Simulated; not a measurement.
# Barriers and T(E) in SiC/Zr, part 4 of 5

Is SiC/Zr a contact for electrons or for holes? The semiconductor is SiC zinc blende(111), undoped, with its far face capped by hydrogen, and the metal is Zr hcp(0001), in direct contact. After relaxation the nearest pair at the metal is Zr–Si at 3.08 Å, at a slant. The common net has a side of 3.097 Å, which strains the semiconductor by +0.0 % and the metal by -4.1 %, against typed lattice constants near PBE's. The first steps treat the bulk crystals alone.

PBE DFT, plane waves, PAW files (the session's first sound run).

So far, potential step in the lower lead (meV): step 5 (T(E) from the semiconductor into the metal, atomic planes …) 0.9.

## 6. T(E) from the semiconductor into the metal, atomic planes in the barrier 10, gap between the electrodes 15.2 Å

Level of this step: PBE DFT, plane waves, PAW files; ballistic transmission by layer matching between semi-infinite leads.

System of this step: SiC/Zr. The cell holds 43 atoms: 15 C, 15 Si, 12 Zr and 1 H. Cell: a = 3.097 Å, b = 3.097 Å, c = 97.295 Å, α = 90.0°, β = 90.0°, γ = 120.0°. Regions: left electrode, 20 atoms (10 C and 10 Si); barrier, 10 atoms (5 C and 5 Si); right electrode, 12 atoms (12 Zr). Vacuum lies along c.

More semiconductor under the metal, by copies of a relaxed pair of planes.

Input file input.yaml:

```yaml
crystal:
  lattice:
    - [3.097, 0.0, 0.0]
    - [-1.5485, 2.6820806755, 0.0]
    - [0.0, 0.0, 97.2951870456]
  atoms:
    - { symbol: C, position: [0.66666667, 0.33333333, 0.1551978105] }
    - { symbol: Si, position: [0.0, 0.0, 0.1616946307] }
    - { symbol: C, position: [0.0, 0.0, 0.1811875075] }
    - { symbol: Si, position: [0.33333333, 0.66666667, 0.1876843277] }
    - { symbol: C, position: [0.33333333, 0.66666667, 0.2071772045] }
    - { symbol: Si, position: [0.66666667, 0.33333333, 0.2136740247] }
    - { symbol: C, position: [0.66666667, 0.33333333, 0.2331669015] }
    - { symbol: Si, position: [0.0, 0.0, 0.2396637217] }
    - { symbol: C, position: [0.0, 0.0, 0.2591565985] }
    - { symbol: Si, position: [0.33333333, 0.66666667, 0.2656534187] }
    - { symbol: C, position: [0.33333333, 0.66666667, 0.2851462955] }
    - { symbol: Si, position: [0.66666667, 0.33333333, 0.2916431157] }
    - { symbol: C, position: [0.66666667, 0.33333333, 0.3111359925] }
    - { symbol: Si, position: [0.0, 0.0, 0.3176328127] }
    - { symbol: C, position: [0.0, 0.0, 0.3371256895] }
    - { symbol: Si, position: [0.33333333, 0.66666667, 0.3436225097] }
    - { symbol: C, position: [0.33333333, 0.66666667, 0.3631153865] }
    - { symbol: Si, position: [0.66666667, 0.33333333, 0.3696122067] }
    - { symbol: C, position: [0.66666667, 0.33333333, 0.3891014418] }
    - { symbol: Si, position: [0.0, 0.0, 0.3955963684] }
    - { symbol: C, position: [0.0, 0.0, 0.4151076601] }
    - { symbol: Si, position: [0.33333333, 0.66666667, 0.4215986908] }
    - { symbol: C, position: [0.33333333, 0.66666667, 0.4411035274] }
    - { symbol: Si, position: [0.66666667, 0.33333333, 0.4475853777] }
    - { symbol: C, position: [0.66666667, 0.33333333, 0.4670875445] }
    - { symbol: Si, position: [0.0, 0.0, 0.4735693948] }
    - { symbol: C, position: [0.0, 0.0, 0.4930715616] }
    - { symbol: Si, position: [0.33333333, 0.66666667, 0.4995534119] }
    - { symbol: C, position: [0.33333333, 0.66666667, 0.5190555788] }
    - { symbol: Si, position: [0.66666667, 0.33333333, 0.526034925] }
    - { symbol: Zr, position: [0.0, 0.0, 0.5518407533] }
    - { symbol: Zr, position: [0.33333333, 0.66666667, 0.5786508046] }
    - { symbol: Zr, position: [0.0, 0.0, 0.606454692] }
    - { symbol: Zr, position: [0.33333333, 0.66666667, 0.6341939474] }
    - { symbol: Zr, position: [0.0, 0.0, 0.6619332028] }
    - { symbol: Zr, position: [0.33333333, 0.66666667, 0.6896724581] }
    - { symbol: Zr, position: [0.0, 0.0, 0.7174117135] }
    - { symbol: Zr, position: [0.33333333, 0.66666667, 0.7451509688] }
    - { symbol: Zr, position: [0.0, 0.0, 0.7728902242] }
    - { symbol: Zr, position: [0.33333333, 0.66666667, 0.8006294796] }
    - { symbol: Zr, position: [0.0, 0.0, 0.8283687349] }
    - { symbol: Zr, position: [0.33333333, 0.66666667, 0.8561079903] }
    - { symbol: H, position: [0.66666667, 0.33333333, 0.1438920097] }
kpoints:
  mp_grid: { grid: [12, 12, 1] }
scf:
  occupations: { method: fermi_dirac, width: 0.1 }
  max_iter: 150
hamiltonian:
  xc: pbe
efield:
  axis: 3
  dipole_correction: true
output:
  transmission:
    kmesh: [18, 18]
    e_range: [-2.5, 2.5]
    de: 0.05
    leads: [[8, 10], [36, 38]]
  dos: { projected: true, e_range: [-6, 5], de: 0.05 }
  write_potential: true
  write_density: true
  volumetric_format: npy
```

The run is started by

```console
$ dft run input.yaml --threads 4 --pin off --max-ram 12288MiB --backend cpu --events-out ev --progress --plain --runs-dir out
```

Numbers of over 12 decimals in the logs are rounded to 6 here.

Output:

```text
[...]
Crystal: 43 atoms, lattice volume = 808.173 Å³
Basis set: ecut = 420 eV, 15709 PW (Γ)
Bands: 176, of which v1, the nominal top of the filled ones, is band 133 counted from 1 (132 counted from 0)
Symmetry: 6 space group operations
[...]
k-points: 19 of 144 (time reversal used)
[...]
SCF iter   1: F=—  HF=-63527.904267 eV  |F-HF|=—  |Δ(HF+E_count)|=         —  Δρ=5.25e-3  dr2=2.55e1  ethr=1.77e-3  p=-0.087 e·Å  D=-1.95e-2 V/Å  ΔV_dip=1.90 eV  dr2_dipole=8.70e-1  V_vac-E_F(+/−)=4.57/2.67 eV  ⟨swp⟩=11.4  Hψ=19814  notcnv=0  defer=67
[...]
SCF iter  20: F=-63527.770281 eV  HF=-63527.770281 eV  |F-HF|=1.95e-8  |Δ(HF+E_count)|=   1.56e-8  Δρ=1.71e-6  dr2=5.67e-8  ethr=3.77e-11  p=-0.047 e·Å  D=-1.04e-2 V/Å  ΔV_dip=1.02 eV  dr2_dipole=1.02e-12  V_vac-E_F(+/−)=4.26/3.24 eV  ⟨swp⟩=18.7  Hψ=10485  notcnv=0
SCF 1 converged in 20 iterations: F = -63527.770281 eV  dr2 = 5.67e-8
[...]
transmission: 263 of 2627 steps passed
transmission: 526 of 2627 steps passed
[...]
transmission: 2627 of 2627 steps passed
[...]
SCF converged after 20 iterations
Free energy (F): -63527.770281 eV
[...]
Internal energy: -63527.270912 eV  (E = F + TS)
E sigma→0 (E₀):  -63527.520596 eV
Entropy (-TS):   -0.499368 eV (-11.613 meV/atom)
Fermi energy:    7.842759 eV
Dipole field:    D = -0.010435 V/Å  (p = -0.046604 e·Å, saw-weighted, corrected)
Work function:   Φ+ = 4.2579 eV   Φ− = 3.2427 eV
[...]
--- Band table (eV; the first three rows and the last of 19) ---
  k-point 0: bands = [... 129 lower, 8.1378, 8.1887, 8.3709, 8.5020, 8.8738, 8.8738, 8.8862, 8.8862, ... 39 higher]
  k-point 1: bands = [... 129 lower, 8.0789, 8.1127, 8.1367, 8.2145, 8.6204, 8.6461, 8.6718, 8.7185, ... 39 higher]
  k-point 2: bands = [... 129 lower, 7.8013, 7.8441, 7.9043, 7.9527, 8.1021, 8.1669, 8.2908, 8.3493, ... 39 higher]
  k-point 18: bands = [... 129 lower, 6.9912, 7.0418, 7.2615, 7.9456, 7.9517, 7.9603, 7.9619, 7.9731, ... 39 higher]
--- Transmission ---
  basis      : 73 plane waves across, 71 finite elements along
  points     : 37, standing for a mesh of 18 x 18
[...]
channels       : 0.000000e0 a spin
[...]
slowest decay  : 0.1638 /Å at (0.5000, 0.0000)
[...]
channels       : 6.820988e-1 a spin
[...]
slowest decay  : 0.0019 /Å at (0.1111, 0.1111)
  junction   : crystal 0 to crystal 1, 34.07 to 67.75 Å
    transmission   : 0.000000e0 a spin
[...]
```

It took 6.4 min on 4 threads of Arm Neoverse V2, shared host; peak memory 4.7 GiB.

This step gave:

| Property | Result |
| --- | --- |
| free energy | -63527.7703 eV |
| Fermi energy | 7.843 eV |
| potential step in the lower lead | 2.8 meV |
| work function, upper face | 4.258 eV |
| work function, lower face | 3.243 eV |
| dipole moment | -0.04660 e·Å |
| dipole field | -0.01043 V/Å |

One spin. The transmission, zone mean by energy, zero at the Fermi level:

| energy (eV) | transmission, zone mean |
| --- | --- |
| -2.400 | 0.465 |
| -2.200 | 0.446 |
| -2.000 | 0.279 |
| -1.800 | 0.124 |
| -1.600 | 0.0128 |
| -1.400 | 0.00795 |
| -1.200 | 0 |
| -1.000 | 0 |
| -0.800 | 0 |
| -0.600 | 0 |
| -0.400 | 0 |
| -0.200 | 0 |
| 0.000 | 0 |
| 0.200 | 0 |
| 0.400 | 0 |
| 0.600 | 0.0262 |
| 0.700 | 0.0607 |
| 0.800 | 0.0174 |
| 1.000 | 0.0482 |
| 1.200 | 0.130 |
| 1.400 | 0.145 |
| 1.550 | 0.154 |
| 1.600 | 0.149 |
| 1.800 | 0.128 |
| 2.000 | 0.119 |
| 2.200 | 0.0984 |
| 2.400 | 0.0892 |

One spin. Table of open channels, zone mean by energy, zero at the Fermi level:

| energy (eV) | lower lead | upper lead |
| --- | --- | --- |
| -2.400 | 1.41 | 0.833 |
| -2.200 | 1.32 | 0.843 |
| -2.000 | 1.05 | 0.75 |
| -1.800 | 0.75 | 0.590 |
| -1.600 | 0.583 | 0.515 |
| -1.400 | 0.398 | 0.645 |
| -1.200 | 0.213 | 0.806 |
| -1.000 | 0.0648 | 0.917 |
| -0.800 | 0 | 1.18 |
| -0.600 | 0 | 1.32 |
| -0.400 | 0 | 0.917 |
| -0.200 | 0 | 0.682 |
| 0.000 | 0 | 0.682 |
| 0.200 | 0 | 1.13 |
| 0.400 | 0 | 1.21 |
| 0.600 | 0.0278 | 1.16 |
| 0.800 | 0.0648 | 1.10 |
| 1.000 | 0.120 | 0.880 |
| 1.200 | 0.176 | 0.858 |
| 1.400 | 0.213 | 1.02 |
| 1.600 | 0.306 | 0.997 |
| 1.800 | 0.343 | 1.13 |
| 2.000 | 0.398 | 1.29 |
| 2.200 | 0.528 | 1.20 |
| 2.400 | 0.602 | 1.13 |

Projected DOS an atom over height of the atomic layer and energy from the Fermi level. Layers: H C Si C Si C Si C Si C Si C Si C Si C Si C Si C Si C Si C Si C Si C Si C Si Zr Zr Zr Zr Zr Zr Zr Zr Zr Zr Zr Zr; projections on atoms miss part of the total, and the computed bands can run out at the top of the range; a column is the mean of 3 neighbouring layers, the last of those left over.

Ten even steps from '0' (0.00 states/eV) to '9' (2.14 states/eV), each cell a mean:
```
000000000033336
000000000023335
000000000024445
000000000045566
000000000045554
000000000046666
000000000057778
000000000046669
000000000024447
000000000056666
000000000036666
011101010124444
121212121246665
132222222245554
121212222233332
122222222212211
132222222210000
122222222200000
121212121200000
111111111200000
111111111100000
111111111100000
```
Columns: height of the atomic layer (Å) from 14.9 to 83.3 (not evenly spaced); rows upwards: energy from the Fermi level (eV) from -6 to 3.3.

The semiconductor's channels close between -1.00 and +0.45 eV. In the worse lead the potential repeats within 17 meV, which the program lets pass.

## 7. The contact's transmission, atomic planes in the barrier 14, gap between the electrodes 20.26 Å

System of this step: SiC/Zr. The cell holds 47 atoms: 17 C, 17 Si, 12 Zr and 1 H. Cell: a = 3.097 Å, b = 3.097 Å, c = 102.351 Å, α = 90.0°, β = 90.0°, γ = 120.0°. Regions: left electrode, 20 atoms (10 C and 10 Si); barrier, 14 atoms (7 C and 7 Si); right electrode, 12 atoms (12 Zr). Vacuum lies along c.

More semiconductor under the metal, by copies of a relaxed pair of planes.

Input file input.yaml:

```yaml
crystal:
  lattice:
    - [3.097, 0.0, 0.0]
    - [-1.5485, 2.6820806755, 0.0]
    - [0.0, 0.0, 102.3514266567]
  atoms:
    - { symbol: C, position: [0.66666667, 0.33333333, 0.1475309187] }
    - { symbol: Si, position: [0.0, 0.0, 0.1537067909] }
    - { symbol: C, position: [0.0, 0.0, 0.1722367045] }
    - { symbol: Si, position: [0.33333333, 0.66666667, 0.1784125768] }
    - { symbol: C, position: [0.33333333, 0.66666667, 0.1969424904] }
    - { symbol: Si, position: [0.66666667, 0.33333333, 0.2031183626] }
    - { symbol: C, position: [0.66666667, 0.33333333, 0.2216482763] }
    - { symbol: Si, position: [0.0, 0.0, 0.2278241485] }
    - { symbol: C, position: [0.0, 0.0, 0.2463540621] }
    - { symbol: Si, position: [0.33333333, 0.66666667, 0.2525299344] }
    - { symbol: C, position: [0.33333333, 0.66666667, 0.271059848] }
    - { symbol: Si, position: [0.66666667, 0.33333333, 0.2772357203] }
    - { symbol: C, position: [0.66666667, 0.33333333, 0.2957656339] }
    - { symbol: Si, position: [0.0, 0.0, 0.3019415061] }
    - { symbol: C, position: [0.0, 0.0, 0.3204714198] }
    - { symbol: Si, position: [0.33333333, 0.66666667, 0.326647292] }
    - { symbol: C, position: [0.33333333, 0.66666667, 0.3451772056] }
    - { symbol: Si, position: [0.66666667, 0.33333333, 0.3513530779] }
    - { symbol: C, position: [0.66666667, 0.33333333, 0.3698795298] }
    - { symbol: Si, position: [0.0, 0.0, 0.376053602] }
    - { symbol: C, position: [0.0, 0.0, 0.3946010208] }
    - { symbol: Si, position: [0.33333333, 0.66666667, 0.4007713895] }
    - { symbol: C, position: [0.33333333, 0.66666667, 0.4193126721] }
    - { symbol: Si, position: [0.66666667, 0.33333333, 0.425474314] }
    - { symbol: C, position: [0.66666667, 0.33333333, 0.4440130587] }
    - { symbol: Si, position: [0.0, 0.0, 0.4501747006] }
    - { symbol: C, position: [0.0, 0.0, 0.4687134453] }
    - { symbol: Si, position: [0.33333333, 0.66666667, 0.4748750871] }
    - { symbol: C, position: [0.33333333, 0.66666667, 0.4934138319] }
    - { symbol: Si, position: [0.66666667, 0.33333333, 0.4995754737] }
    - { symbol: C, position: [0.66666667, 0.33333333, 0.5181142184] }
    - { symbol: Si, position: [0.0, 0.0, 0.5242758603] }
    - { symbol: C, position: [0.0, 0.0, 0.542814605] }
    - { symbol: Si, position: [0.33333333, 0.66666667, 0.5494491662] }
    - { symbol: Zr, position: [0.66666667, 0.33333333, 0.5739801666] }
    - { symbol: Zr, position: [0.0, 0.0, 0.5994657806] }
    - { symbol: Zr, position: [0.66666667, 0.33333333, 0.6258961345] }
    - { symbol: Zr, position: [0.0, 0.0, 0.6522650492] }
    - { symbol: Zr, position: [0.66666667, 0.33333333, 0.6786339639] }
    - { symbol: Zr, position: [0.0, 0.0, 0.7050028786] }
    - { symbol: Zr, position: [0.66666667, 0.33333333, 0.7313717933] }
    - { symbol: Zr, position: [0.0, 0.0, 0.757740708] }
    - { symbol: Zr, position: [0.66666667, 0.33333333, 0.7841096227] }
    - { symbol: Zr, position: [0.0, 0.0, 0.8104785374] }
    - { symbol: Zr, position: [0.66666667, 0.33333333, 0.8368474521] }
    - { symbol: Zr, position: [0.0, 0.0, 0.8632163668] }
    - { symbol: H, position: [0.66666667, 0.33333333, 0.1367836332] }
kpoints:
  mp_grid: { grid: [12, 12, 1] }
scf:
  occupations: { method: fermi_dirac, width: 0.1 }
  max_iter: 150
hamiltonian:
  xc: pbe
efield:
  axis: 3
  dipole_correction: true
output:
  transmission:
    kmesh: [18, 18]
    e_range: [-2.5, 2.5]
    de: 0.05
    leads: [[8, 10], [40, 42]]
  dos: { projected: true, e_range: [-6, 5], de: 0.05 }
  write_potential: true
  write_density: true
  volumetric_format: npy
```

Output:

```text
[...]
Crystal: 47 atoms, lattice volume = 850.172 Å³
Basis set: ecut = 420 eV, 16543 PW (Γ)
Bands: 188, of which v1, the nominal top of the filled ones, is band 141 counted from 1 (140 counted from 0)
Symmetry: 6 space group operations
[...]
k-points: 19 of 144 (time reversal used)
[...]
points     : 37, standing for a mesh of 18 x 18
[...]
channels       : 0.000000e0 a spin
[...]
slowest decay  : 0.1621 /Å at (0.5000, 0.0000)
[...]
channels       : 6.820988e-1 a spin
[...]
slowest decay  : 0.0019 /Å at (0.1111, 0.1111)
  junction   : crystal 0 to crystal 1, 36.59 to 72.81 Å
    transmission   : 0.000000e0 a spin
[...]
[key lines of the parts left out:]
SCF converged after 21 iterations
Free energy (F): -65302.090821 eV
Fermi energy:    7.965542 eV
Dipole field:    D = -0.010059 V/Å  (p = -0.047262 e·Å, saw-weighted, corrected)
Work function:   Φ+ = 4.2620 eV   Φ− = 3.2324 eV
```

Run time: 7.2 min. Hardware: 4 threads; peak memory 5.2 GiB.

One spin. The transmission, zone mean by energy, zero at the Fermi level:

energy (eV), transmission, zone mean and a bar:
```
    -2.50      0.514 ##############################
    -2.35      0.434 #########################
    -2.25      0.425 #########################
    -2.20      0.446 ##########################
    -2.10      0.379 ######################
    -1.95      0.286 #################
    -1.80      0.125 #######
    -1.70      0.088 #####
    -1.55      0.013 #
    -1.40      0.008 
    -1.30      0.000 
    -1.15      0.000 
    -1.00      0.000 
    -0.90      0.000 
    -0.75      0.000 
    -0.60      0.000 
    -0.45      0.000 
    -0.35      0.000 
    -0.20      0.000 
    -0.05      0.000 
     0.00      0.000 
     0.05      0.000 
     0.20      0.000 
     0.35      0.000 
     0.45      0.008 
     0.60      0.026 ##
     0.70      0.061 ####
     0.75      0.045 ###
     0.90      0.035 ##
     1.00      0.047 ###
     1.15      0.106 ######
     1.30      0.142 ########
     1.40      0.144 ########
     1.55      0.154 #########
     1.70      0.126 #######
     1.80      0.127 #######
     1.95      0.128 #######
     2.10      0.102 ######
     2.25      0.095 ######
     2.35      0.085 #####
     2.50      0.096 ######
```

The semiconductor's channels close between -1.00 and +0.40 eV. In the worse lead the potential repeats within 17 meV, which the program lets pass.

## 8. Side by side

Times are for 4 threads of Arm Neoverse V2, shared host. The series side by side:

| no. | gap between the electrodes (Å) | potential step in the lower lead (meV) | time | memory (GiB) |
| --- | --- | --- | --- | --- |
| 1 | 10.15 | 0.9 | 5.3 min | 4.2 |
| 2 | 15.2 | 2.8 | 6.4 min | 4.7 |
| 3 | 20.26 | 4.9 | 7.2 min | 5.2 |

The runs together. Transmission, zone mean against energy, zero at the Fermi level:

| energy (eV) | 10.15 | 15.2 | 20.26 |
| --- | --- | --- | --- |
| -2.50 | 0.509 | 0.512 | 0.514 |
| -2.35 | 0.443 | 0.435 | 0.434 |
| -2.25 | 0.426 | 0.425 | 0.425 |
| -2.20 | 0.447 | 0.446 | 0.446 |
| -2.10 | 0.374 | 0.376 | 0.379 |
| -1.95 | 0.285 | 0.284 | 0.286 |
| -1.80 | 0.124 | 0.124 | 0.125 |
| -1.70 | 0.0875 | 0.0876 | 0.0881 |
| -1.55 | 0.0121 | 0.0122 | 0.0125 |
| -1.40 | 0.0143 | 0.00795 | 0.00807 |
| -1.30 | 0 | 0 | 0 |
| -1.15 | 0 | 0 | 0 |
| -1.00 | 0 | 0 | 0 |
| -0.90 | 0 | 0 | 0 |
| -0.75 | 0 | 0 | 0 |
| -0.60 | 0 | 0 | 0 |
| -0.45 | 0 | 0 | 0 |
| -0.35 | 0 | 0 | 0 |
| -0.20 | 0 | 0 | 0 |
| -0.05 | 0 | 0 | 0 |
| 0.00 | 0 | 0 | 0 |
| 0.05 | 0 | 0 | 0 |
| 0.20 | 0 | 0 | 0 |
| 0.35 | 0 | 0 | 0 |
| 0.45 | 0.00732 | 0.00778 | 0.00779 |
| 0.60 | 0.0258 | 0.0262 | 0.0261 |
| 0.70 | 0.0594 | 0.0607 | 0.0610 |
| 0.75 | 0.0438 | 0.0450 | 0.0452 |
| 0.90 | 0.0312 | 0.0350 | 0.0353 |
| 1.00 | 0.0480 | 0.0482 | 0.0473 |
| 1.15 | 0.0984 | 0.105 | 0.106 |
| 1.30 | 0.143 | 0.143 | 0.142 |
| 1.40 | 0.145 | 0.145 | 0.144 |
| 1.55 | 0.153 | 0.154 | 0.154 |
| 1.70 | 0.127 | 0.126 | 0.126 |
| 1.80 | 0.128 | 0.128 | 0.127 |
| 1.95 | 0.128 | 0.128 | 0.128 |
| 2.10 | 0.102 | 0.102 | 0.102 |
| 2.25 | 0.0960 | 0.0956 | 0.0953 |
| 2.35 | 0.0837 | 0.0845 | 0.0853 |
| 2.50 | 0.0969 | 0.0963 | 0.0955 |

[end of part 4 of 5]

[Logs are printed without paths, hosts, clocks, repeated set-up lines and the standing remarks that a program may print on its own settings, such as how far it seeks lower states.]

[Hosts, paths, dates, database ids (printed as entryN), source tags and the programs' standing remarks are cut or masked in the printed files.]
